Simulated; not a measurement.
```cif
data_gaash2
_symmetry_space_group_name_H-M 'P 1'
_symmetry_Int_Tables_number 1
_cell_length_a 17.5434
_cell_length_b 16.1597
_cell_length_c 6.9235
_cell_angle_alpha 90.000
_cell_angle_beta 90.000
_cell_angle_gamma 90.000
_cell_volume 1962.78
loop_
_atom_site_label
_atom_site_type_symbol
_atom_site_fract_x
_atom_site_fract_y
_atom_site_fract_z
_atom_site_occupancy
Ga1 Ga 0.32836 0.37541 0.50149 1
As2 As 0.32965 0.42521 0.82914 1
Ga3 Ga 0.32865 0.57833 0.83667 1
As4 As 0.32898 0.62621 0.17076 1
Ga5 Ga 0.44409 0.37470 0.99846 1
As6 As 0.44345 0.42452 0.33506 1
Ga7 Ga 0.44462 0.57709 0.33535 1
As8 As 0.44449 0.62837 0.66124 1
Ga9 Ga 0.55613 0.37390 0.50303 1
As10 As 0.55601 0.42328 0.83365 1
Ga11 Ga 0.55856 0.57823 0.82940 1
As12 As 0.55684 0.62768 0.16493 1
Ga13 Ga 0.67026 0.37411 0.00278 1
As14 As 0.67233 0.42199 0.33388 1
Ga15 Ga 0.67023 0.57750 0.33691 1
As16 As 0.67136 0.62561 0.66596 1
H17 H 0.25792 0.40771 0.39484 1
H18 H 0.32942 0.27851 0.49960 1
H19 H 0.25745 0.39638 0.93787 1
H20 H 0.25770 0.60903 0.72457 1
H21 H 0.32966 0.72054 0.17157 1
H22 H 0.25740 0.59685 0.27016 1
H23 H 0.44173 0.27948 0.99684 1
H24 H 0.44218 0.71947 0.66648 1
H25 H 0.55845 0.27770 0.50107 1
H26 H 0.55732 0.72187 0.16681 1
H27 H 0.66926 0.27961 0.00085 1
H28 H 0.74414 0.40939 0.89139 1
H29 H 0.74146 0.39454 0.43569 1
H30 H 0.74435 0.61057 0.23160 1
H31 H 0.66907 0.72284 0.66915 1
H32 H 0.74203 0.59411 0.76982 1
_calc_subject 'Convergence of a linear-scaling basis for H-capped GaAs nanowire along [112] (32 atoms)'
_calc_method 'Kohn-Sham DFT, PBE, PAW (set soft_2), plane waves (and 3 further levels or steps)'
_calc_program 'unnamed code'
_calc_settings_of_one_run 'cutoff 420 eV, 1×1×2 k-mesh, Gaussian occupations, smearing width 0.05 eV, threads 4, repeats 1×1×1, PAW set soft 2'
_calc_cost '11 runs, 14 min in all on 4 threads of Arm Neoverse V1, shared host (the runs of this entry)'
_calc_notes 'The program’s warnings: xc potential rough in thin density. The geometry was built by rule and isn’t relaxed at this level: its force components are 0.46 eV/Å r.m.s. Beside vacuum, support functions can miss their usual error bounds without a warning.'
_calc_free_energy_per_atom '-2167.6915 eV/atom'
_calc_r_m_s_force_component '0.4629 eV/Å'
_calc_spacing_of_highest_filled_and_lowest_empty_level '2.439 eV'
_calc_wall_time_of_the_10_dft_runs '14 min'
```

[Logs are printed without paths, hosts, clocks, repeated set-up lines and the standing remarks that a program may print on its own settings, such as how far it seeks lower states.]

[Hosts, paths, dates, database ids (printed as entryN), source tags and the programs' standing remarks are cut or masked in the printed files.]
